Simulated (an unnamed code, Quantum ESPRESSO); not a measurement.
# Screening and band shifts of honeycomb GeS, 2 layers, AA stacking, part 4 of 6

Wanted: polarisability and gap of honeycomb GeS, 2 layers, AA stacking against a perpendicular field.

Quantum ESPRESSO 7.5; plane-wave DFT, RPBE, GBRV ultrasoft pseudopotentials made under PBE; geometry and cross-check by the unnamed code with PAW datasets.

So far. Step 6 (SCF with pw.x: field 0.1 V/Å): The dipole goes from 0.0877 to 0.1318 e Å, 0.4407 e Å per V/Å. Step 7 (Potential by pp.x): The slope in the vacuum is 0.100 eV/Å for an applied 0.10 V/Å, as it should be.

### Step 8. SCF with pw.x: field 0.2 V/Å

The input, f2.in:

```
&control
  prefix = 'f2'
  outdir = './out'
  pseudo_dir = './pseudo'
  calculation = 'scf'
  tprnfor = .true.
  tefield = .true.
  dipfield = .true.
/
&system
  ibrav = 0
  nat = 4
  ntyp = 2
  ecutwfc = 40
  ecutrho = 200
  input_dft = 'rpbe'
  occupations = 'smearing'
  smearing = 'fd'
  degauss = 0.004
  edir = 3
  emaxpos = 0.97
  eopreg = 0.04
  eamp = 0.00388938
/
&electrons
  conv_thr = 1e-09
  mixing_beta = 0.4
  electron_maxstep = 120
  mixing_mode = 'plain'
  startingpot = 'file'
/
ATOMIC_SPECIES
  S   32.0600  s_pbe_v1.4.uspp.F.UPF
  Ge  72.6300  ge_pbe_v1.4.uspp.F.UPF
CELL_PARAMETERS angstrom
  3.48236650277557 -0.00000000000000 -0.00000000000000
  -1.74118325138778 3.01581785669162 -0.00000000000000
  -0.00000000000000 -0.00000000000000 23.02000000000000
ATOMIC_POSITIONS crystal
  S   0.666666666667 0.333333333333 0.373036350769
  Ge  0.333333333333 0.666666666667 0.432072331031
  S   0.666666666667 0.333333333333 0.567877839039
  Ge  0.333333333333 0.666666666667 0.627013479162
K_POINTS automatic
  12 12 1 0 0 0
```

The run is started by

```
cp -r out/f0.save out/f2.save
OMP_NUM_THREADS=1 mpirun -n 4 pw.x -nk 4 -in f2.in > f2.out
```

Log:

```text
[banner, memory and clock lines left out]
Program PWSCF v.7.5 starts
[...]
number of electrons       =        40.00
     number of Kohn-Sham states=           24
     kinetic-energy cutoff     =      40.0000  Ry
     charge density cutoff     =     200.0000  Ry
[...]
number of k points=    74  Fermi-Dirac smearing, width (Ry)=  0.0040
[...]
Dense  grid:    77937 G-vectors     FFT dimensions: (  30,  30, 200)
[...]
The initial density is read from file :
[...]
negative rho (up, down):  5.369E-05 0.000E+00
[...]
Starting wfcs are   26 randomized atomic wfcs
[...]
negative rho (up, down):  5.348E-05 0.000E+00
[...]
estimated scf accuracy    <       0.03072400 Ry
[...]
negative rho (up, down):  5.282E-05 0.000E+00
[...]
estimated scf accuracy    <       0.22251862 Ry
[...]
negative rho (up, down):  5.307E-05 0.000E+00
[...]
estimated scf accuracy    <       0.00056951 Ry
[...]
negative rho (up, down):  5.322E-05 0.000E+00
[...]
estimated scf accuracy    <       0.00041146 Ry
[...]
negative rho (up, down):  5.351E-05 0.000E+00
[...]
estimated scf accuracy    <       0.00016721 Ry
[...]
negative rho (up, down):  5.382E-05 0.000E+00
[...]
estimated scf accuracy    <       0.00001010 Ry
[...]
negative rho (up, down):  5.398E-05 0.000E+00
[...]
estimated scf accuracy    <       0.00000273 Ry
[...]
negative rho (up, down):  5.405E-05 0.000E+00
[...]
estimated scf accuracy    <       0.00000038 Ry
[...]
negative rho (up, down):  5.408E-05 0.000E+00
[...]
estimated scf accuracy    <       0.00000015 Ry
[...]
negative rho (up, down):  5.408E-05 0.000E+00
[...]
estimated scf accuracy    <          5.2E-09 Ry
[...]
negative rho (up, down):  5.409E-05 0.000E+00
[...]
Computed dipole along edir(3) :
        Dipole                0.3323 Ry au,          0.8446 Debye
        Dipole field          0.0026 Ry au,
        E field amplitude [Ha a.u.]:  3.8894E-03
        Potential amp.        0.1111 Ry
        Total length         41.7614 bohr
[...]
the Fermi energy is    -0.2539 ev
!    total energy              =    -475.85716913 Ry
     estimated scf accuracy    <          7.5E-10 Ry
     smearing contrib. (-TS)   =      -0.00000004 Ry
     internal energy E=F+TS    =    -475.85716909 Ry
[...]
one-electron contribution =   -1915.44178563 Ry
     hartree contribution      =     977.44581684 Ry
     xc contribution           =    -133.65553596 Ry
     ewald contribution        =     595.79607004 Ry
     electric field correction =      -0.00173438 Ry
     convergence has been achieved in  11 iterations
     negative rho (up, down):  5.409E-05 0.000E+00
[...]
Total force =     0.009599     Total SCF correction =     0.000097
[...]
```

Numbers from this step:

- free energy: -6474.3666 eV
- Fermi energy: -0.2539 eV
- dipole along the normal: 0.1758 e·Å
- valence top, on the run's zero: -0.9903 eV
- conduction bottom, on the run's zero: 0.4560 eV
- gap by band count: 1.446 eV

The dipole goes from 0.0877 to 0.1758 e Å, 0.4405 e Å per V/Å.

### Step 9. Potential by pp.x

The input, f2.pot.in:

```
&inputpp
  prefix = 'f2'
  outdir = './out'
  filplot = 'f2.pot.dat'
  plot_num = 11
/
```

The run is started by

```
OMP_NUM_THREADS=1 mpirun -n 4 pp.x -in f2.pot.in > f2.pot.out
```

This step gave:

```
slope of the potential above                                          : 0.2001 eV/Å
upper vacuum line continued to the top atoms, over the valence top    : 4.446 eV
slope of the potential below                                          : 0.2000 eV/Å
lower vacuum line continued to the bottom atoms, over the valence top : 6.307 eV
```

The slope in the vacuum is 0.200 eV/Å for an applied 0.20 V/Å, as it should be.

### Step 10. Band structure: field 0.2 V/Å

The input, f2.bands.in:

```
&control
  prefix = 'f2.bands'
  outdir = './out'
  pseudo_dir = './pseudo'
  calculation = 'bands'
  tefield = .true.
  dipfield = .true.
/
&system
  ibrav = 0
  nat = 4
  ntyp = 2
  ecutwfc = 40
  ecutrho = 200
  input_dft = 'rpbe'
  occupations = 'smearing'
  smearing = 'fd'
  degauss = 0.004
  edir = 3
  emaxpos = 0.97
  eopreg = 0.04
  eamp = 0.00388938
  nbnd = 26
/
&electrons
  conv_thr = 1e-07
  mixing_beta = 0.4
  electron_maxstep = 120
  mixing_mode = 'local-TF'
/
ATOMIC_SPECIES
  S   32.0600  s_pbe_v1.4.uspp.F.UPF
  Ge  72.6300  ge_pbe_v1.4.uspp.F.UPF
CELL_PARAMETERS angstrom
  3.48236650277557 -0.00000000000000 -0.00000000000000
  -1.74118325138778 3.01581785669162 -0.00000000000000
  -0.00000000000000 -0.00000000000000 23.02000000000000
ATOMIC_POSITIONS crystal
  S   0.666666666667 0.333333333333 0.373036350769
  Ge  0.333333333333 0.666666666667 0.432072331031
  S   0.666666666667 0.333333333333 0.567877839039
  Ge  0.333333333333 0.666666666667 0.627013479162
K_POINTS crystal_b
4
  0.0000000000 0.0000000000 0.0000000000 14
  0.5000000000 0.0000000000 0.0000000000 14
  0.3333333333 0.3333333333 0.0000000000 14
  0.0000000000 0.0000000000 0.0000000000 1
```

The run is started by

```
cp -r out/f2.save out/f2.bands.save
cp out/f2.xml out/f2.bands.xml
OMP_NUM_THREADS=1 mpirun -n 4 pw.x -nk 4 -in f2.bands.in > f2.bands.out
```

Log:

```text
[banner, memory and clock lines left out]
Program PWSCF v.7.5 starts
[citation notice left out]

[...]
bravais-lattice index     =            0
     lattice parameter (alat)  =       6.5807  a.u.
     unit-cell volume          =    1631.4791 (a.u.)^3
     number of atoms/cell      =            4
     number of atomic types    =            2
     number of electrons       =        40.00
     number of Kohn-Sham states=           26
     kinetic-energy cutoff     =      40.0000  Ry
     charge density cutoff     =     200.0000  Ry
     Exchange-correlation= RPBE
                           (   1   4  44   4   0   0   0)

[...]
PseudoPot. # 1 for S  read from file:
     ./pseudo/s_pbe_v1.4.uspp.F.UPF
     Pseudo is Ultrasoft + core correction, Zval =  6.0
     Generated by new atomic code, or converted to UPF format
     Using radial grid of  907 points,  6 beta functions with:
                l(1) =   0
                l(2) =   0
                l(3) =   1
                l(4) =   1
                l(5) =   2
                l(6) =   2
     Q(r) pseudized with  8 coefficients,  rinner =    1.300   1.300   1.300
                                                       1.300   1.300

     PseudoPot. # 2 for Ge read from file:
     ./pseudo/ge_pbe_v1.4.uspp.F.UPF
     Pseudo is Ultrasoft + core correction, Zval = 14.0
     Generated by new atomic code, or converted to UPF format
     Using radial grid of  873 points,  6 beta functions with:
                l(1) =   0
                l(2) =   0
                l(3) =   1
                l(4) =   1
                l(5) =   2
                l(6) =   2
     Q(r) pseudized with  8 coefficients,  rinner =    1.400   1.400   1.400
                                                       1.400   1.400

     atomic species   valence    mass     pseudopotential
     S                 6.00    32.06000     S ( 1.00)
     Ge               14.00    72.63000     Ge( 1.00)

     No symmetry found

[...]
number of k points=    43  Fermi-Dirac smearing, width (Ry)=  0.0040
[...]
Dense  grid:    77937 G-vectors     FFT dimensions: (  30,  30, 200)

     Smooth grid:    55729 G-vectors     FFT dimensions: (  27,  27, 180)

     The potential is recalculated from file :
     ./out/f2.bands.save/charge-density

     negative rho (up, down):  5.409E-05 0.000E+00

     Adding external electric field

     Computed dipole along edir(3) :
        Dipole                0.3323 Ry au,          0.8446 Debye
        Dipole field          0.0026 Ry au,

        E field amplitude [Ha a.u.]:  3.8894E-03
        Potential amp.        0.1111 Ry
        Total length         41.7614 bohr

     Starting wfcs are   26 randomized atomic wfcs

     Band Structure Calculation
     Davidson diagonalization with overlap

     ethr =  2.50E-10,  avg # of iterations = 38.5

     End of band structure calculation

          k = 0.0000 0.0000 0.0000 (  7047 PWs)   bands (ev):

   -25.5529 -25.5529 -25.4907 -25.4907 -25.4802 -24.9173 -24.9173 -24.8568
   -24.8568 -24.8471 -15.5461 -14.8656  -8.3785  -7.4131  -2.6800  -2.4421
    -2.4421  -1.7667  -1.7667  -1.1212   1.1620   2.1902   3.2261   3.2261
     3.7816   3.8624

          k = 0.0357 0.0206 0.0000 (  7043 PWs)   bands (ev):

   -25.5530 -25.5526 -25.4909 -25.4908 -25.4800 -24.9174 -24.9170 -24.8570
   -24.8569 -24.8469 -15.5309 -14.8505  -8.3694  -7.4082  -2.7376  -2.4843
    -2.4658  -1.8997  -1.7904  -1.0905   1.2446   2.2567   3.1882   3.2501
     3.7857   3.8119

[...]
```

Numbers from this step:

| Item | Value |
| --- | --- |
| valence top, on the run's zero | -0.9941 eV |
| conduction bottom, on the run's zero | 0.4445 eV |
| gap by band count | 1.439 eV |

Band numbers count within the set of bands kept for display. The electronic bands at the labelled points (eV, zero at the highest filled level of the SCF mesh; v1 is the highest filled band, c1 the lowest empty one):

```
  point     v4     v3     v2     v1    c1    c2    c3    c4
      Γ  -1.45  -0.78  -0.78  -0.13  2.15  3.18  4.22  4.22
halfway  -2.24  -1.56  -1.22  -0.20  1.91  2.73  4.10  4.67
      M  -2.83  -2.15  -2.02  -1.17  1.51  2.28  3.16  4.15
halfway  -3.40  -2.67  -1.89  -1.00  1.95  2.56  3.84  4.08
      K  -3.40  -2.52  -1.90  -0.95  1.48  2.50  3.59  4.65
halfway  -3.03  -2.36  -1.14  -0.25  2.44  3.11  4.02  4.38
      Γ  -1.45  -0.78  -0.78  -0.13  2.15  3.18  4.22  4.22
```

Upper empty bands that drop with the field can be states of the vacuum, held by the sawtooth; they depend on the cell's width.

Along this path the valence top lies between K and Γ and the conduction bottom between Γ and M.

### Step 11. Self-consistent run: field 0.3 V/Å

f3.in is the input of step 8 with these lines changed:

```diff
@@ -1,3 +1,3 @@
 &control
-  prefix = 'f2'
+  prefix = 'f3'
   outdir = './out'
@@ -22,3 +22,3 @@
   eopreg = 0.04
-  eamp = 0.00388938
+  eamp = 0.00583407
 /
```

The run is started by

```
cp -r out/f0.save out/f3.save
OMP_NUM_THREADS=1 mpirun -n 4 pw.x -nk 4 -in f3.in > f3.out
```

Log:

```text
[banner, memory and clock lines left out]
Program PWSCF v.7.5 starts
[...]
number of electrons       =        40.00
     number of Kohn-Sham states=           24
     kinetic-energy cutoff     =      40.0000  Ry
     charge density cutoff     =     200.0000  Ry
[...]
number of k points=    74  Fermi-Dirac smearing, width (Ry)=  0.0040
[...]
Dense  grid:    77937 G-vectors     FFT dimensions: (  30,  30, 200)
[...]
The initial density is read from file :
[...]
negative rho (up, down):  5.369E-05 0.000E+00
[...]
Starting wfcs are   26 randomized atomic wfcs
[...]
negative rho (up, down):  5.264E-05 0.000E+00
[...]
estimated scf accuracy    <       0.06822846 Ry
[...]
negative rho (up, down):  5.183E-05 0.000E+00
[...]
estimated scf accuracy    <       1.52571240 Ry
[...]
negative rho (up, down):  5.189E-05 0.000E+00
[...]
estimated scf accuracy    <       0.00936283 Ry
[...]
negative rho (up, down):  5.253E-05 0.000E+00
[...]
estimated scf accuracy    <       0.00616924 Ry
[...]
negative rho (up, down):  5.278E-05 0.000E+00
[...]
estimated scf accuracy    <       0.00224389 Ry
[...]
negative rho (up, down):  5.309E-05 0.000E+00
[...]
estimated scf accuracy    <       0.00164102 Ry
[...]
negative rho (up, down):  5.382E-05 0.000E+00
[...]
estimated scf accuracy    <       0.00090272 Ry
[...]
negative rho (up, down):  5.396E-05 0.000E+00
[...]
estimated scf accuracy    <       0.00009406 Ry
[...]
negative rho (up, down):  5.406E-05 0.000E+00
[...]
estimated scf accuracy    <       0.00001406 Ry
[...]
negative rho (up, down):  5.403E-05 0.000E+00
[...]
estimated scf accuracy    <       0.00000043 Ry
[...]
negative rho (up, down):  5.399E-05 0.000E+00
[...]
estimated scf accuracy    <       0.00000002 Ry
[...]
negative rho (up, down):  5.399E-05 0.000E+00
[...]
estimated scf accuracy    <       0.00000001 Ry
[...]
negative rho (up, down):  5.399E-05 0.000E+00
[...]
Computed dipole along edir(3) :
        Dipole                0.4152 Ry au,          1.0554 Debye
        Dipole field          0.0032 Ry au,
        E field amplitude [Ha a.u.]:  5.8341E-03
        Potential amp.        0.2201 Ry
        Total length         41.7614 bohr
[...]
the Fermi energy is    -0.2230 ev
!    total energy              =    -475.85862276 Ry
     estimated scf accuracy    <          3.0E-10 Ry
     smearing contrib. (-TS)   =      -0.00000002 Ry
     internal energy E=F+TS    =    -475.85862274 Ry
[...]
one-electron contribution =   -1915.41774390 Ry
     hartree contribution      =     977.42358035 Ry
     xc contribution           =    -133.65701225 Ry
     ewald contribution        =     595.79607004 Ry
     electric field correction =      -0.00351699 Ry
     convergence has been achieved in  13 iterations
     negative rho (up, down):  5.399E-05 0.000E+00
[...]
Total force =     0.010166     Total SCF correction =     0.000092
[...]
```

Numbers from this step:

| Item | Value |
| --- | --- |
| free energy | -6474.3864 eV |
| Fermi energy | -0.223 eV |
| dipole along the normal | 0.2197 e·Å |
| valence top, on the run's zero | -0.9825 eV |
| conduction bottom, on the run's zero | 0.5110 eV |
| gap by band count | 1.494 eV |

The dipole goes from 0.0877 to 0.2197 e Å, 0.4400 e Å per V/Å.

### Step 12. Potential by pp.x

The input, f3.pot.in:

```
&inputpp
  prefix = 'f3'
  outdir = './out'
  filplot = 'f3.pot.dat'
  plot_num = 11
/
```

The run is started by

```
OMP_NUM_THREADS=1 mpirun -n 4 pp.x -in f3.pot.in > f3.pot.out
```

Numbers from this step:

| Quantity | Value |
| --- | --- |
| slope of the potential above | 0.3001 eV/Å |
| upper vacuum line continued to the top atoms, over the valence top | 4.364 eV |
| slope of the potential below | 0.3000 eV/Å |
| lower vacuum line continued to the bottom atoms, over the valence top | 6.396 eV |

The slope in the vacuum is 0.300 eV/Å for an applied 0.30 V/Å, as it should be.

Each curve counts from the valence top of its own run.

The potential energy (potential at 0 V/Å) oscillates, so the rows of the table below give means over windows of 1 Å about each position, cut where the curve ends. Its maxima inside the range that stand out by 2 % of the span (Å: eV): 3.0: 6.13, 9.2: -5.81, 11.6: 4.38, 13.7: -6.57. Its minima: 8.6: -10.6, 9.9: -7.86, 13.1: -11.4, 14.4: -8.63.

The runs together. The potential energy by z; means over each step:

```csv
z (Å),potential at 0 V/Å (eV),potential at 0.1 V/Å (eV),potential at 0.2 V/Å (eV),potential at 0.3 V/Å (eV)
0,6.04,5.39,4.73,4.08
1,6.13,5.46,4.79,4.12
2,6.13,5.56,4.99,4.42
3,6.13,5.66,5.19,4.72
4,6.13,5.76,5.39,5.02
5,6.13,5.86,5.59,5.32
6,6.11,5.93,5.76,5.59
7,5.67,5.58,5.50,5.42
8,-1.59,-1.62,-1.65,-1.68
9,-7.99,-8.01,-8.02,-8.04
10,-6.86,-6.87,-6.89,-6.91
11,1.87,1.87,1.87,1.86
12,2.85,2.89,2.92,2.95
13,-8.59,-8.54,-8.49,-8.44
14,-7.76,-7.70,-7.65,-7.60
15,-3.65,-3.59,-3.53,-3.47
16,3.70,3.80,3.89,3.99
17,4.55,4.72,4.90,5.08
18,4.61,4.88,5.16,5.43
19,4.62,4.99,5.36,5.73
20,4.62,5.09,5.56,6.03
21,4.62,5.19,5.76,6.33
22,4.64,5.29,5.93,6.58
```

### Step 13. Bands along a path: field 0.3 V/Å

f3.bands.in is the input of step 10 with these lines changed:

```diff
@@ -1,3 +1,3 @@
 &control
-  prefix = 'f2.bands'
+  prefix = 'f3.bands'
   outdir = './out'
@@ -21,3 +21,3 @@
   eopreg = 0.04
-  eamp = 0.00388938
+  eamp = 0.00583407
   nbnd = 26
```

The run is started by

```
cp -r out/f3.save out/f3.bands.save
cp out/f3.xml out/f3.bands.xml
OMP_NUM_THREADS=1 mpirun -n 4 pw.x -nk 4 -in f3.bands.in > f3.bands.out
```

Log:

```text
[banner, memory and clock lines left out]
Program PWSCF v.7.5 starts
[citation notice left out]

[...]
bravais-lattice index     =            0
     lattice parameter (alat)  =       6.5807  a.u.
     unit-cell volume          =    1631.4791 (a.u.)^3
     number of atoms/cell      =            4
     number of atomic types    =            2
     number of electrons       =        40.00
     number of Kohn-Sham states=           26
     kinetic-energy cutoff     =      40.0000  Ry
     charge density cutoff     =     200.0000  Ry
     Exchange-correlation= RPBE
                           (   1   4  44   4   0   0   0)

[...]
PseudoPot. # 1 for S  read from file:
     ./pseudo/s_pbe_v1.4.uspp.F.UPF
     Pseudo is Ultrasoft + core correction, Zval =  6.0
     Generated by new atomic code, or converted to UPF format
     Using radial grid of  907 points,  6 beta functions with:
                l(1) =   0
                l(2) =   0
                l(3) =   1
                l(4) =   1
                l(5) =   2
                l(6) =   2
     Q(r) pseudized with  8 coefficients,  rinner =    1.300   1.300   1.300
                                                       1.300   1.300

     PseudoPot. # 2 for Ge read from file:
     ./pseudo/ge_pbe_v1.4.uspp.F.UPF
     Pseudo is Ultrasoft + core correction, Zval = 14.0
     Generated by new atomic code, or converted to UPF format
     Using radial grid of  873 points,  6 beta functions with:
                l(1) =   0
                l(2) =   0
                l(3) =   1
                l(4) =   1
                l(5) =   2
                l(6) =   2
     Q(r) pseudized with  8 coefficients,  rinner =    1.400   1.400   1.400
                                                       1.400   1.400

     atomic species   valence    mass     pseudopotential
     S                 6.00    32.06000     S ( 1.00)
     Ge               14.00    72.63000     Ge( 1.00)

     No symmetry found

[...]
number of k points=    43  Fermi-Dirac smearing, width (Ry)=  0.0040
[...]
Dense  grid:    77937 G-vectors     FFT dimensions: (  30,  30, 200)

     Smooth grid:    55729 G-vectors     FFT dimensions: (  27,  27, 180)

     The potential is recalculated from file :
     ./out/f3.bands.save/charge-density

     negative rho (up, down):  5.399E-05 0.000E+00

     Adding external electric field

     Computed dipole along edir(3) :
        Dipole                0.4152 Ry au,          1.0554 Debye
        Dipole field          0.0032 Ry au,

        E field amplitude [Ha a.u.]:  5.8341E-03
        Potential amp.        0.2201 Ry
        Total length         41.7614 bohr

     Starting wfcs are   26 randomized atomic wfcs

     Band Structure Calculation
     Davidson diagonalization with overlap

     ethr =  2.50E-10,  avg # of iterations = 34.9

     End of band structure calculation

          k = 0.0000 0.0000 0.0000 (  7047 PWs)   bands (ev):

   -25.4907 -25.4907 -25.4287 -25.4287 -25.4182 -24.9253 -24.9253 -24.8649
   -24.8649 -24.8553 -15.4872 -14.8774  -8.3287  -7.4106  -2.6378  -2.3833
    -2.3833  -1.7790  -1.7790  -1.1125   1.2287   2.1875   3.2877   3.2877
     3.5501   3.8530

          k = 0.0357 0.0206 0.0000 (  7043 PWs)   bands (ev):

   -25.4908 -25.4904 -25.4289 -25.4287 -25.4180 -24.9254 -24.9250 -24.8651
   -24.8650 -24.8551 -15.4721 -14.8622  -8.3195  -7.4058  -2.6926  -2.4276
    -2.4070  -1.9122  -1.8027  -1.0819   1.3122   2.2538   3.2494   3.3116
     3.5623   3.8031

[...]
```

Read from the output:

| Quantity | Value |
| --- | --- |
| valence top, on the run's zero | -0.9868 eV |
| conduction bottom, on the run's zero | 0.4984 eV |
| gap by band count | 1.485 eV |

Band numbers count within the set of bands kept for display. The electronic bands at the labelled points (eV, zero at the highest filled level of the SCF mesh; v1 is the highest filled band, c1 the lowest empty one):

```csv
point,v4,v3,v2,v1,c1,c2,c3,c4
Γ,-1.40,-0.80,-0.80,-0.13,2.21,3.17,4.27,4.27
halfway,-2.19,-1.58,-1.18,-0.21,1.96,2.72,4.16,4.72
M,-2.77,-2.17,-1.97,-1.18,1.56,2.27,3.21,4.15
halfway,-3.37,-2.69,-1.84,-1.01,2.01,2.55,3.89,4.13
K,-3.36,-2.54,-1.85,-0.95,1.52,2.49,3.63,4.70
halfway,-2.98,-2.38,-1.09,-0.26,2.50,3.11,4.06,4.40
Γ,-1.40,-0.80,-0.80,-0.13,2.21,3.17,4.27,4.27
```

Upper empty bands that drop with the field can be states of the vacuum, held by the sawtooth; they depend on the cell's width.

Along this path the valence top lies between K and Γ and the conduction bottom between Γ and M.

(Part 4 of 6 ends here.)

[Logs are printed without paths, hosts, clocks, repeated set-up lines and the standing remarks that a program may print on its own settings, such as how far it seeks lower states.]

[Hosts, paths, dates, database ids (printed as entryN), source tags and the programs' standing remarks are cut or masked in the printed files.]

[Maps of the electrostatic potential energy from the unnamed code leave out the sawtooth potential of an applied field or a dipole correction, so their vacuum need not be flat; planar profiles and work functions include it.]
